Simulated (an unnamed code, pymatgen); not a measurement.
# An unknown phase: cell and symmetry from its lines

A single-phase powder gives the lines below with neutrons of λ = 1.5402 Å. Its formula is Li2TlBr3. Its calculated density is 4.62 g/cm³.

Simulated with pymatgen: kinematic powder neutron diffraction, constant wavelength, bound coherent scattering lengths of natural elements, Lorentz factor 1/(sin² θ cos θ), nuclear scattering alone; isotropic B of 0.63 Å² (Tl), 1.06 Å² (Br) and 1.96 Å² (Li). Listed are lines of intensity 1 or more between 10° and 60°.

2θ in degrees (relative intensity): 13.009 (7.4), 17.097 (9.2), 25.247 (11), 26.189 (14), 28.503 (5.3), 29.180 (100), 31.908 (16), 34.590 (2.1), 36.695 (13), 37.240 (7.8), 39.092 (2.0), 39.734 (4.3), 41.734 (12), 41.743 (9.2), 43.307 (4.8), 43.906 (1.3), 45.416 (2.7), 48.104 (4.6), 49.186 (1.2), 49.412 (5.4), 49.621 (2.5), 49.948 (8.2), 51.315 (2.3), 51.527 (2.7), 51.835 (5.2), 52.967 (2.3), 53.485 (12), 55.187 (28), 55.293 (1.7), 56.773 (11), 58.992 (4.1)

Find the lattice, the cell and the symmetry.

A cell with orthorhombic axes accounts for every line: 1/d² = h²/a² + k²/b² + l²/c². Least squares over the listed lines gives 1/a² = 0.053507, 1/b² = 0.031848 and 1/c² = 0.005409 Å⁻².

```
2θ (°)  1/d² obs  hkl  1/d² calc
13.009   0.02164  002    0.02164
17.097   0.03726  011    0.03726
25.247   0.08053  013    0.08053
26.189   0.08655  004    0.08655
28.503   0.10219  103    0.10219
29.180   0.10700  112    0.10699
31.908   0.12739  020    0.12739
34.590   0.14903  022    0.14903
36.695   0.16708  015    0.16708
37.240   0.17190  114    0.17190
39.092   0.18874  105    0.18874
39.734   0.19474  006    0.19474
41.734   0.21394  024    0.21394
41.743   0.21403  200    0.21403
```

(The table shows the first 14 lines; the rest index alike.) Cell: a = 4.3231 Å, b = 5.6035 Å, c = 13.5965 Å; volume 329.4 Å³. The axes may be named in another order, which changes the symbols below.

All indices obey h+k+l=2n, so the lattice is body-centred (I). The space group sets no further condition on zones or rows. Absences alone leave I222, I2_12_12_1, I2mm, Im2m, Imm2 and Immm; intensities must choose among them. The listed lines don't settle it: they also obey conditions that the true group lacks (for one, hk0: k=2n), since the lines that break them are weak, overlapped or out of range. Groups such as I2mb, Im2a, Imma and Immb, each with conditions of its own, can't be excluded from this list.

Z = ρV/(1.6605 M) = 4.62 × 329.4/(1.6605 × 457.98) = 2.00, so Z = 2.

The pattern was computed from this structure, Li2TlBr3, Immm (no. 71):

| site | atom | x | y | z |
| --- | --- | --- | --- | --- |
| 2b | Tl | 1/2 | 0 | 0 |
| 2d | Br | 0 | 1/2 | 0 |
| 4i | Br | 1/2 | 1/2 | 0.7021 |
| 4j | Li | 1/2 | 0 | 0.6907 |

The structure is made up (other elements in a known structure type) and was relaxed with DFT (PBE) in that symmetry; it need not be stable.

Wall times of the underlying runs (Li2TlBr3), all on 4 threads of Arm Neoverse V2, shared host:

| program | run | level | atoms | k-mesh | cutoff | wall time |
| --- | --- | --- | --- | --- | --- | --- |
| pymatgen | neutron powder pattern | – | – | – | – | 1.3 s |
| unnamed code | cell relaxation | PBE | 6 | 8×8×8 | 420 eV | 29 s |

[Logs are printed without paths, hosts, clocks, repeated set-up lines and the standing remarks that a program may print on its own settings, such as how far it seeks lower states.]

[A formula made up here can match a known compound.]
